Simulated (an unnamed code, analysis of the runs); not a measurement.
# Scatterers in a linear C chain, part 3 of 6

Aim: how strongly do single defects scatter electrons in this chain?

unnamed code; DFT PBEsol, plane waves, PAW; relaxation of a chain's period (the session's first sound run).

So far. Step 3 (The wire at its relaxed period): At the computed energy nearest the Fermi level there are 2 channels a spin, and the thermal average gives 2.00 G₀. Step 4 (Relaxing the junction, 18 atoms, defect OH placed at …): The largest force component on a free atom ends at 0.024 eV/Å, under the limit of 0.03. O ends nearest to H at 0.98 Å and C at 1.37 Å. 1 atom of the wire itself, hydrogen apart, moved by over 0.45 Å, up to 0.92 Å.

### Step 5. The open system, 18 atoms, spin collinear, defect OH placed at the side, top site

This step: DFT PBEsol, plane waves, PAW; transmission of a junction in a chain (unnamed code).

The cell is now read as a scatterer between two semi-infinite leads, named by two sites one period apart. The scattering states in its self-consistent potential are matched to the leads' states at each energy. One point across is taken, as for a wire in vacuum.

Input file input.yaml:

```yaml
crystal:
  lattice:
    - [7.5, 0.0, 0.0]
    - [0.0, 7.5, 0.0]
    - [0.0, 0.0, 20.4980740398]
  atoms:
    - { symbol: C, position: [0.5, 0.5, 0.0] }
    - { symbol: C, position: [0.5, 0.5, 0.0625] }
    - { symbol: C, position: [0.5, 0.5, 0.125] }
    - { symbol: C, position: [0.5, 0.5, 0.1875] }
    - { symbol: C, position: [0.5, 0.5020991063, 0.251239235], spin: -0.08 }
    - { symbol: C, position: [0.5, 0.5071252383, 0.313374244], spin: 0.18 }
    - { symbol: C, position: [0.5, 0.5251531332, 0.3774273753], spin: -0.07 }
    - { symbol: C, position: [0.5, 0.5457420562, 0.4384614586], spin: 0.16 }
    - { symbol: C, position: [0.5, 0.6224342854, 0.5000444639], spin: -0.07 }
    - { symbol: C, position: [0.5, 0.5437698859, 0.5612244832], spin: 0.16 }
    - { symbol: C, position: [0.5, 0.5249837574, 0.6225852827], spin: -0.07 }
    - { symbol: C, position: [0.5, 0.5076809317, 0.6865796662], spin: 0.17 }
    - { symbol: C, position: [0.5, 0.5024575761, 0.748839916], spin: -0.08 }
    - { symbol: C, position: [0.5, 0.5, 0.8125] }
    - { symbol: C, position: [0.5, 0.5, 0.875] }
    - { symbol: C, position: [0.5, 0.5, 0.9375] }
    - { symbol: O, position: [0.5, 0.8051333863, 0.498349285] }
    - { symbol: H, position: [0.5, 0.8475899698, 0.5434650013] }
magnetization:
  spin_polarized: true
kpoints:
  mp_grid: { grid: [1, 1, 6] }
scf:
  occupations: { method: fermi_dirac, width: 0.05 }
hamiltonian:
  xc: pbesol
output:
  transmission:
    e_range: [-2, 2]
    de: 0.035
    kmesh: [1, 1]
    reduced_basis: true
    leads: [[15, 0]]
  dos: { projected: true, e_range: [-4, 3] }
  write_potential: true
  write_density: true
  volumetric_format: npy
  elf: true
```

Run with:

```bash
> dft run input.yaml --threads 4 --pin off --max-ram 8192MiB --backend cpu --events-out ev --progress --plain --runs-dir out
```

Numbers of over 12 decimals in the logs are rounded to 6 here.

Output:

```text
[...]
Crystal: 18 atoms, lattice volume = 1153.017 Å³
Basis set: ecut = 420 eV, 22581 PW (Γ)
Bands: 55, of which v1, the nominal top of the filled ones, is band 36 counted from 1 (35 counted from 0)
Symmetry: 2 space group operations
[...]
k-points: 4 of 6 (time reversal used)
[...]
Starting moments: Σ|m| = 1.04 μB on 9 of 18 sites
[...]
SCF iter   1: F=—  HF=-4516.981866 eV  |F-HF|=—  |Δ(HF+E_count)|=         —  Δρ=2.59e-2 (↑2.58e-2 ↓2.59e-2)  dr2=3.05e1  dr2_m=1.14e-2  M=0.337 μB ∫|m|=0.615 μB  β_m=0.30  ethr=3.10e-3  ⟨swp⟩=6.0  Hψ=2119  notcnv=0  defer=20
[...]
SCF iter   2: F=—  HF=-4509.872249 eV  |F-HF|=—  |Δ(HF+E_count)|=    7.11e0  Δρ=1.64e-2 (↑1.64e-2 ↓1.64e-2)  dr2=1.27e1  dr2_m=7.15e-3  M=0.354 μB ∫|m|=0.628 μB  β_m=0.30  ethr=3.10e-3  ⟨swp⟩=2.0  Hψ=844  notcnv=0  defer=108
spin-set hold released at iteration 2 (site moments show no strong build): the magnetisation degrees of freedom join the quasi-Newton model from the next iteration; the mixer history was kept
SCF iter   3: F=—  HF=-4504.892344 eV  |F-HF|=—  |Δ(HF+E_count)|=    4.98e0  Δρ=4.98e-3 (↑4.98e-3 ↓4.68e-3)  dr2=8.05e-1  dr2_m=4.24e-3  M=0.338 μB ∫|m|=0.611 μB  β_m=0.30  ethr=3.10e-3  ⟨swp⟩=5.2  Hψ=1062  notcnv=0  defer=105
[...]
SCF iter  18: F=-4505.029313 eV  HF=-4505.029313 eV  |F-HF|=1.00e-9  |Δ(HF+E_count)|=   3.02e-9  Δρ=1.59e-7 (↑1.52e-7 ↓1.59e-7)  dr2=9.91e-10  dr2_m=6.89e-11  M=0.928 μB ∫|m|=1.805 μB  ethr=4.56e-12  ⟨swp⟩=4.2  Hψ=1205  notcnv=0
SCF 1 converged in 18 iterations: F = -4505.029313 eV  dr2 = 9.91e-10
[...]
transmission: 52 of 312 steps passed
transmission: 78 of 312 steps passed
[...]
transmission: 312 of 312 steps passed
WARN: The output density's exchange-correlation potential varies sharply where the density is thin. Do not read a vacuum level from v_tot or v_xc, or from such a field of the output density. On a cell that repeats whose density bears no net charge and no dipole along the vacuum's axis use v_es (v_loc + v_h of the components); under efield.dipole_correction with no amplitude use v_es + v_field, which holds any externa [...]
SCF converged after 18 iterations
Magnetization: 0.9284 μB (35.9642 up, 35.0358 down)
Absolute magnetization: 1.8063 μB (∫|ρ↑−ρ↓|, with the PAW one-centre terms)
[...]
Per-site moments (μB) at R_I (Å): [(-0.026017, 0.528466), (0.058135, 0.528466), (-0.025467, 0.528466), (0.059637, 0.528466), (-0.024005, 0.525610), (0.055623, 0.525610), (-0.019855, 0.519987), (0.051943, 0.519987), (-0.017653, 0.565407), (0.051064, 0.522079), (-0.019353, 0.522079), (0.054769, 0.526687), (-0.023703, 0.526687), (0.058607, 0.528466), (-0.025229, 0.528466), (0.057824, 0.528466), (0.00238943, 0.403454), (0.000581431, 0.403454)]
Free energy (F): -4505.029313 eV
[...]
Internal energy: -4504.998004 eV  (E = F + TS)
E sigma→0 (E₀):  -4505.013658 eV
Entropy (-TS):   -0.031309 eV (-1.739 meV/atom)
Fermi energy:    -3.622794 eV
[...]
--- Band table (eV; the first three rows and the last of 8) ---
  k-point 0 ↑: bands = [... 32 lower, -5.4997, -5.1329, -3.7582, -3.7167, -3.4441, -2.5202, -0.9562, -0.8488, ... 15 higher]
  k-point 1 ↑: bands = [... 32 lower, -5.3713, -5.0761, -3.9932, -3.8161, -3.1455, -2.4542, -1.3418, -0.9361, ... 15 higher]
  k-point 2 ↑: bands = [... 32 lower, -5.1223, -4.9645, -4.3362, -3.9316, -2.7278, -2.3185, -1.8086, -1.1027, ... 15 higher]
  k-point 3 ↓: bands = [... 32 lower, -4.8974, -4.7812, -4.4628, -3.6196, -2.3078, -2.1440, -2.0836, -1.0643, ... 15 higher]
--- Transmission ---
  basis      : 497 plane waves across, 26 finite elements along
  points     : 1, standing for a mesh of 1 x 1
  unconverged: the k-mesh may be too coarse, since an axis without vacuum has one point: set a kmesh with more there, and mesh_tolerance
[...]
crystal 0  : C1, at the sites [15, 0], period 1.2811 Å, over 8.97 Å; its Hamiltonian steps by up to 68.4 meV: too much for a lead, lay more layers or, if its atoms are ordered, name the step of that order
[...]
filled         : 3.0 meV under the level at which it is neutral
    channels       : 2.000000e0 up, 2.000000e0 down
[...]
junction   : crystal 0 to crystal 0, 0.11 to 19.33 Å
    transmission   : 9.378806e-1 up, 1.078086e0 down
    error estimate : 1.104355e-4 up, 1.349043e-4 down from the reduction of the transverse basis, at the most 1.351997e-4 at -0.145000 eV
    conductance    : 1.3892e14 S/m² at 300 K (1.3893e14 on every other energy)
    error estimate : 0.0 % from the energy spacing and 0.0 % from band edges of the leads and from resonances (wavevectors taken as independent; lower de), 0.0 % from the reduction of the transverse basis, 1.7 % from the steps of its leads' Hamiltonians or their offsets (lay more layers), 0.0 % from the distance to neutral
    resistance     : 3.5340e-3 Ω µm² beyond half of each lead's own
```

Elapsed: 39 s, on 4 threads of Arm Neoverse V2, shared host; peak memory 1.9 GiB; 2.4 min of CPU time.

Numbers from this step:

```yaml
energy_at_zero_smearing: -4505.0137 eV
total_moment: 0.9284 μB
absolute_moment: 1.806 μB
transmission_at_the_energy_nearest_the_fermi_level_spin_up: 0.9379
transmission_at_the_energy_nearest_the_fermi_level_spin_down: 1.078
channels_at_the_energy_nearest_the_fermi_level_spin_up: 2
channels_at_the_energy_nearest_the_fermi_level_spin_down: 2
step_of_the_lead_s_hamiltonian: 68.4 meV
conductance_of_the_junction: 1.009 G₀
```

Table of transmission by energy, zero at the Fermi level:

| energy (eV) | spin up | spin down |
| --- | --- | --- |
| -2.000 | 0.579 | 0.544 |
| -1.790 | 0.656 | 0.554 |
| -1.615 | 0.712 | 0.567 |
| -1.405 | 0.765 | 0.600 |
| -1.195 | 0.801 | 0.658 |
| -0.985 | 0.823 | 0.744 |
| -0.810 | 0.837 | 0.830 |
| -0.600 | 0.852 | 0.934 |
| -0.390 | 0.874 | 1.02 |
| -0.215 | 0.899 | 1.06 |
| -0.005 | 0.938 | 1.08 |
| 0.205 | 0.981 | 1.09 |
| 0.415 | 1.02 | 1.09 |
| 0.590 | 1.05 | 1.10 |
| 0.800 | 1.06 | 1.11 |
| 0.940 | 1.07 | 1.12 |
| 1.010 | 1.07 | 1.13 |
| 1.185 | 1.06 | 1.14 |
| 1.395 | 1.05 | 1.14 |
| 1.605 | 1.05 | 1.14 |
| 1.815 | 1.05 | 1.13 |

Table of open channels of the lead by energy, zero at the Fermi level:

| energy (eV) | spin up | spin down |
| --- | --- | --- |
| -2.000 | 2 | 2 |
| -1.895 | 2 | 2 |
| -1.790 | 2 | 2 |
| -1.685 | 2 | 2 |
| -1.615 | 2 | 2 |
| -1.510 | 2 | 2 |
| -1.405 | 2 | 2 |
| -1.300 | 2 | 2 |
| -1.195 | 2 | 2 |
| -1.090 | 2 | 2 |
| -0.985 | 2 | 2 |
| -0.915 | 2 | 2 |
| -0.810 | 2 | 2 |
| -0.705 | 2 | 2 |
| -0.600 | 2 | 2 |
| -0.495 | 2 | 2 |
| -0.390 | 2 | 2 |
| -0.285 | 2 | 2 |
| -0.215 | 2 | 2 |
| -0.110 | 2 | 2 |
| -0.005 | 2 | 2 |
| 0.100 | 2 | 2 |
| 0.205 | 2 | 2 |
| 0.310 | 2 | 2 |
| 0.415 | 2 | 2 |
| 0.485 | 2 | 2 |
| 0.590 | 2 | 2 |
| 0.695 | 2 | 2 |
| 0.800 | 2 | 2 |
| 0.905 | 2 | 2 |
| 1.010 | 2 | 2 |
| 1.115 | 2 | 2 |
| 1.185 | 2 | 2 |
| 1.290 | 2 | 2 |
| 1.395 | 2 | 2 |
| 1.500 | 2 | 2 |
| 1.605 | 2 | 2 |
| 1.710 | 2 | 2 |
| 1.815 | 2 | 2 |
| 1.885 | 2 | 2 |

Projected DOS an atom over height of the atomic layer and energy from the Fermi level. Layers: C C C C C C C C CO C C C C C C C (hydrogen named only where alone); broadened by a Gaussian of 0.15 eV, since few k-points sample the long cell.

Values in states/eV, 22 rows by 16 columns, each cell a mean:
```
0.49 0.09 0.41 0.22 0.29 0.36 0.16 0.45 0.10 0.23 0.17 0.34 0.32 0.18 0.44 0.08
0.37 0.15 0.33 0.21 0.26 0.27 0.20 0.32 0.16 0.16 0.22 0.25 0.30 0.18 0.35 0.13
0.12 0.12 0.12 0.12 0.12 0.12 0.13 0.11 0.12 0.05 0.14 0.11 0.13 0.12 0.12 0.12
0.09 0.12 0.09 0.12 0.10 0.11 0.11 0.09 0.11 0.05 0.12 0.10 0.10 0.11 0.09 0.11
0.10 0.21 0.10 0.21 0.10 0.19 0.12 0.17 0.12 0.09 0.12 0.19 0.11 0.21 0.10 0.20
0.07 0.38 0.07 0.38 0.08 0.35 0.09 0.32 0.11 0.16 0.09 0.35 0.08 0.38 0.08 0.38
0.07 0.45 0.07 0.46 0.08 0.42 0.09 0.37 0.12 0.19 0.09 0.42 0.08 0.45 0.07 0.45
0.07 0.39 0.07 0.39 0.08 0.35 0.10 0.30 0.15 0.15 0.11 0.35 0.09 0.38 0.07 0.39
0.06 0.23 0.06 0.22 0.08 0.18 0.12 0.13 0.19 0.07 0.13 0.17 0.09 0.21 0.06 0.22
0.06 0.14 0.06 0.14 0.07 0.12 0.09 0.09 0.15 0.04 0.10 0.11 0.07 0.13 0.06 0.14
0.39 0.04 0.34 0.14 0.21 0.27 0.08 0.33 0.06 0.16 0.07 0.28 0.19 0.16 0.32 0.05
0.74 0.06 0.63 0.28 0.36 0.55 0.12 0.65 0.12 0.32 0.11 0.56 0.32 0.32 0.59 0.08
0.45 0.06 0.37 0.22 0.19 0.38 0.07 0.38 0.22 0.18 0.07 0.39 0.16 0.25 0.34 0.07
0.19 0.05 0.15 0.11 0.08 0.18 0.04 0.16 0.17 0.08 0.04 0.18 0.08 0.12 0.15 0.05
0.03 0.28 0.18 0.07 0.37 0.08 0.20 0.33 0.07 0.15 0.18 0.10 0.36 0.06 0.20 0.26
0.02 0.70 0.40 0.14 0.86 0.19 0.42 0.79 0.22 0.37 0.37 0.23 0.84 0.09 0.47 0.64
0.02 0.42 0.25 0.07 0.51 0.15 0.21 0.49 0.29 0.23 0.18 0.18 0.49 0.05 0.30 0.38
0.19 0.10 0.07 0.18 0.15 0.03 0.19 0.20 0.10 0.10 0.18 0.03 0.17 0.17 0.06 0.11
0.87 0.23 0.17 0.86 0.43 0.04 0.80 0.67 0.27 0.32 0.75 0.02 0.52 0.82 0.10 0.32
0.64 0.17 0.13 0.64 0.32 0.03 0.59 0.51 0.25 0.25 0.55 0.01 0.38 0.61 0.08 0.24
0.07 0.16 0.26 0.16 0.04 0.15 0.31 0.16 0.09 0.08 0.30 0.12 0.04 0.19 0.26 0.13
0.01 0.71 1.22 0.49 0.03 0.72 1.25 0.56 0.33 0.27 1.21 0.59 0.01 0.62 1.23 0.55
```
Columns: height of the atomic layer (Å) from 0 to 19.2 (not evenly spaced); rows upwards: energy from the Fermi level (eV) from -3.98 to 1.47.

Spin density in the cb plane at fractional x = 0.500, with atoms of C and O and H within 0.2 Å of it.

Values in units of 1e-2 e/Å³, 11 rows by 16 columns, each cell a mean:
```
 0.0  0.0  0.0  0.0  0.0  0.0  0.0  0.0  0.1  0.1  0.0  0.0  0.0  0.0  0.0  0.0
 0.0  0.0  0.0  0.0  0.0  0.0  0.0  0.0  0.9  0.3  0.0  0.0  0.0  0.0  0.0  0.0
 0.0  0.0  0.1  0.0  0.1  0.0  0.0  0.2  1.7  0.6  0.1  0.0  0.1  0.0  0.0  0.1
 0.2  0.1  1.0 -0.2  0.7  0.5  0.1  2.3 -0.2  0.8  1.7 -0.2  1.1  0.1  0.3  0.8
 1.0 -0.4  7.1 -1.7  4.5  3.1 -0.9  6.6 -0.5  2.0  4.8 -1.4  6.9 -0.3  1.1  6.1
 0.2 -1.5  7.7 -2.6  4.2  3.3 -2.1  8.3  1.7  5.7  3.6 -1.8  7.4 -1.4  0.2  6.9
 0.9 -0.1  4.8 -0.9  2.4  2.4 -0.5  1.7  0.6  1.4  0.9 -0.1  4.0 -0.2  1.1  4.1
 0.1  0.0  0.5 -0.1  0.2  0.3  0.0  0.1  0.1  0.1  0.1  0.0  0.4  0.0  0.2  0.4
 0.0  0.0  0.0  0.0  0.0  0.0  0.0  0.0  0.0  0.0  0.0  0.0  0.0  0.0  0.0  0.0
 0.0  0.0  0.0  0.0  0.0  0.0  0.0  0.0  0.0  0.0  0.0  0.0  0.0  0.0  0.0  0.0
 0.0  0.0  0.0  0.0  0.0  0.0  0.0  0.0  0.0  0.0  0.0  0.0  0.0  0.0  0.0  0.0
```
Columns run along c (16.0 Å, from fractional 0.08 to 0.86 of the cell), rows up along b (7.5 Å). Atoms in or near the plane, at fractional coordinates: C at (0.12, 0.50), C at (0.19, 0.50), C at (0.25, 0.50), C at (0.31, 0.51), C at (0.38, 0.53), C at (0.44, 0.55), C at (0.50, 0.62), C at (0.56, 0.54), C at (0.62, 0.52), C at (0.69, 0.51), C at (0.75, 0.50), C at (0.81, 0.50), O at (0.50, 0.81), H at (0.54, 0.85).

Electrostatic potential energy in the cb plane at fractional x = 0.500, with atoms of C and O and H within 0.2 Å of it. With pseudopotentials it is smooth inside the atoms' cores, unlike the true potential.

Ten even steps from '0' (-71 eV) to '9' (2 eV), each cell a mean:
```
99999999999999999999999999999999999999999999
99999999999999999999999988789999999999999999
99999999999999999999998445259999999999999999
99999999999999999999996213479999999999999999
99999999999999999999996325899999999999999999
99999999999999999999998547899999999999999999
99999999999999999999886214889999999999999999
99889888988988887676455003645876888898889889
66447535743652462143015435301411452464366447
23003101400320140033017887302400320031023004
35115313521541365367678999767744651352145115
88778767877887888899999999999988987887788778
99999999999999999999999999999999999999999999
99999999999999999999999999999999999999999999
99999999999999999999999999999999999999999999
99999999999999999999999999999999999999999999
99999999999999999999999999999999999999999999
99999999999999999999999999999999999999999999
99999999999999999999999999999999999999999999
99999999999999999999999999999999999999999999
```
Columns run along c (16.0 Å, from fractional 0.08 to 0.86 of the cell; values clipped at the 3rd and 97th percentile), rows up along b (7.5 Å). Atoms in or near the plane, at fractional coordinates: C at (0.12, 0.50), C at (0.19, 0.50), C at (0.25, 0.50), C at (0.31, 0.51), C at (0.38, 0.53), C at (0.44, 0.55), C at (0.50, 0.62), C at (0.56, 0.54), C at (0.62, 0.52), C at (0.69, 0.51), C at (0.75, 0.50), C at (0.81, 0.50), O at (0.50, 0.81), H at (0.54, 0.85).

Valence density in the cb plane at fractional x = 0.500, with atoms of C and O and H within 0.2 Å of it. It is the smooth field of the valence electrons, not physical close to the nuclei.

Values in e/Å³, 11 rows by 16 columns, each cell a mean:
```
0.0 0.0 0.0 0.0 0.0 0.0 0.0 0.2 0.2 0.0 0.0 0.0 0.0 0.0 0.0 0.0
0.0 0.0 0.0 0.0 0.0 0.0 0.1 3.3 1.9 0.1 0.0 0.0 0.0 0.0 0.0 0.0
0.0 0.0 0.0 0.0 0.0 0.0 0.1 3.3 1.4 0.1 0.0 0.0 0.0 0.0 0.0 0.0
0.1 0.1 0.1 0.1 0.2 0.3 0.5 1.4 0.9 0.4 0.2 0.1 0.1 0.1 0.1 0.1
1.0 1.0 1.0 1.1 1.2 1.6 1.8 1.7 1.8 1.7 1.4 1.2 1.1 1.0 1.0 1.0
2.0 1.9 1.9 2.0 1.8 1.6 1.4 0.5 0.8 1.6 1.7 1.8 2.0 2.0 1.9 1.9
0.6 0.6 0.6 0.6 0.4 0.3 0.2 0.1 0.1 0.3 0.3 0.5 0.6 0.6 0.6 0.6
0.1 0.1 0.0 0.0 0.0 0.0 0.0 0.0 0.0 0.0 0.0 0.0 0.0 0.0 0.1 0.1
0.0 0.0 0.0 0.0 0.0 0.0 0.0 0.0 0.0 0.0 0.0 0.0 0.0 0.0 0.0 0.0
0.0 0.0 0.0 0.0 0.0 0.0 0.0 0.0 0.0 0.0 0.0 0.0 0.0 0.0 0.0 0.0
0.0 0.0 0.0 0.0 0.0 0.0 0.0 0.0 0.0 0.0 0.0 0.0 0.0 0.0 0.0 0.0
```
Columns run along c (16.0 Å, from fractional 0.13 to 0.91 of the cell), rows up along b (7.5 Å). Atoms in or near the plane, at fractional coordinates: C at (0.19, 0.50), C at (0.25, 0.50), C at (0.31, 0.51), C at (0.38, 0.53), C at (0.44, 0.55), C at (0.50, 0.62), C at (0.56, 0.54), C at (0.62, 0.52), C at (0.69, 0.51), C at (0.75, 0.50), C at (0.81, 0.50), C at (0.87, 0.50), O at (0.50, 0.81), H at (0.54, 0.85).

By hand: the program gives 1.3892 × 10^14 S/m² over the cell's cross-section of 56.25 Å² = 5.625 × 10^-19 m², so one cell conducts 7.814 × 10^-5 S. Divided by G0 = 2e²/h = 7.748 × 10^-5 S this is 1.01 G0, a resistance of 12.8 kΩ.

The conductance is 1.01 G₀, with 2 spin-up and 2 spin-down channels open in the lead. The lead's Hamiltonian steps by 68.4 meV, which the program calls too much for a lead.

### Step 6. Conductance and thermopower from T(E), 18 atoms

This step: Landauer integrals over the computed T(E), interpolated linearly between its energies (analysis of the runs above).

Conductance and thermopower are moments of T(E) over the thermal window; sliding the window along E stands for a gate that leaves T(E) rigid.

Numbers from this step:

* conductance at 300 K, interpolated from T(E): 1.008 G₀
* thermopower at 300 K: -0.9281 μV/K
* Lorenz number over L0: 0.9990
* spin polarisation of the transmission: -6.913 %

T(E) held rigid; rough near sharp steps of T(E). Table of conductance at 300 K by shift of the leads' level:

| shift of the leads' level (eV) | conductance at 300 K (G₀) |
| --- | --- |
| -1.6 | 0.642 |
| -1.4 | 0.683 |
| -1.2 | 0.728 |
| -1.0 | 0.780 |
| -0.8 | 0.836 |
| -0.6 | 0.893 |
| -0.4 | 0.942 |
| -0.2 | 0.980 |
| 0.0 | 1.01 |
| 0.2 | 1.03 |
| 0.4 | 1.05 |
| 0.6 | 1.07 |
| 0.8 | 1.09 |
| 1.0 | 1.10 |
| 1.2 | 1.10 |
| 1.4 | 1.10 |
| 1.6 | 1.09 |

T(E) held rigid; rough near sharp steps of T(E). The thermopower at 300 K by shift of the leads' level:

| shift of the leads' level (eV) | thermopower at 300 K (μV/K) |
| --- | --- |
| -1.65 | -2.27 |
| -1.55 | -2.25 |
| -1.45 | -2.26 |
| -1.40 | -2.28 |
| -1.30 | -2.34 |
| -1.20 | -2.42 |
| -1.10 | -2.49 |
| -1.05 | -2.53 |
| -0.95 | -2.57 |
| -0.85 | -2.56 |
| -0.75 | -2.48 |
| -0.65 | -2.32 |
| -0.60 | -2.22 |
| -0.50 | -1.97 |
| -0.40 | -1.70 |
| -0.30 | -1.44 |
| -0.20 | -1.21 |
| -0.15 | -1.12 |
| -0.05 | -0.978 |
| 0.05 | -0.890 |
| 0.15 | -0.838 |
| 0.20 | -0.820 |
| 0.30 | -0.787 |
| 0.40 | -0.745 |
| 0.50 | -0.683 |
| 0.60 | -0.597 |
| 0.65 | -0.547 |
| 0.75 | -0.434 |
| 0.85 | -0.314 |
| 0.95 | -0.196 |
| 1.05 | -0.0893 |
| 1.10 | -0.0430 |
| 1.20 | 0.0327 |
| 1.30 | 0.0834 |
| 1.40 | 0.109 |
| 1.45 | 0.113 |
| 1.55 | 0.106 |
| 1.65 | 0.0834 |

The two levels move by half the bias each and T(E) is held rigid. Current from the zero-bias T(E) against bias:

| bias (V) | current from the zero-bias T(E) (μA) |
| --- | --- |
| 0.000 | 0 |
| 0.100 | 7.81 |
| 0.200 | 15.6 |
| 0.300 | 23.4 |
| 0.400 | 31.2 |
| 0.500 | 39.0 |
| 0.600 | 46.8 |
| 0.700 | 54.6 |
| 0.800 | 62.3 |
| 0.900 | 70.0 |
| 1.000 | 77.7 |
| 1.100 | 85.4 |
| 1.200 | 93.1 |
| 1.300 | 101 |
| 1.400 | 108 |
| 1.500 | 116 |
| 1.600 | 123 |
| 1.700 | 131 |
| 1.800 | 138 |
| 1.900 | 145 |
| 2.000 | 153 |

By hand, Mott's formula: S = −(π²k²T/3e) d ln T/dE, and π²k²T/3e = 7.33 μV/K × eV at 300 K. The computed T is 2.00 at -0.075 eV and 2.03 at +0.065 eV (both spins added), so d ln T/dE ≈ 0.127 per eV and S ≈ -0.930 μV/K, against -0.928 from the integrals.

The thermopower is -0.928 μV/K. The Lorenz ratio is 1.00, where the Wiedemann-Franz law gives 1. Moving the level by up to 0.1 eV either way gives -1.0 to -0.86 μV/K.

(Continued in part 4 of 6.)

[Logs are printed without paths, hosts, clocks, repeated set-up lines and the standing remarks that a program may print on its own settings, such as how far it seeks lower states.]

[Hosts, paths, dates, database ids (printed as entryN), source tags and the programs' standing remarks are cut or masked in the printed files.]
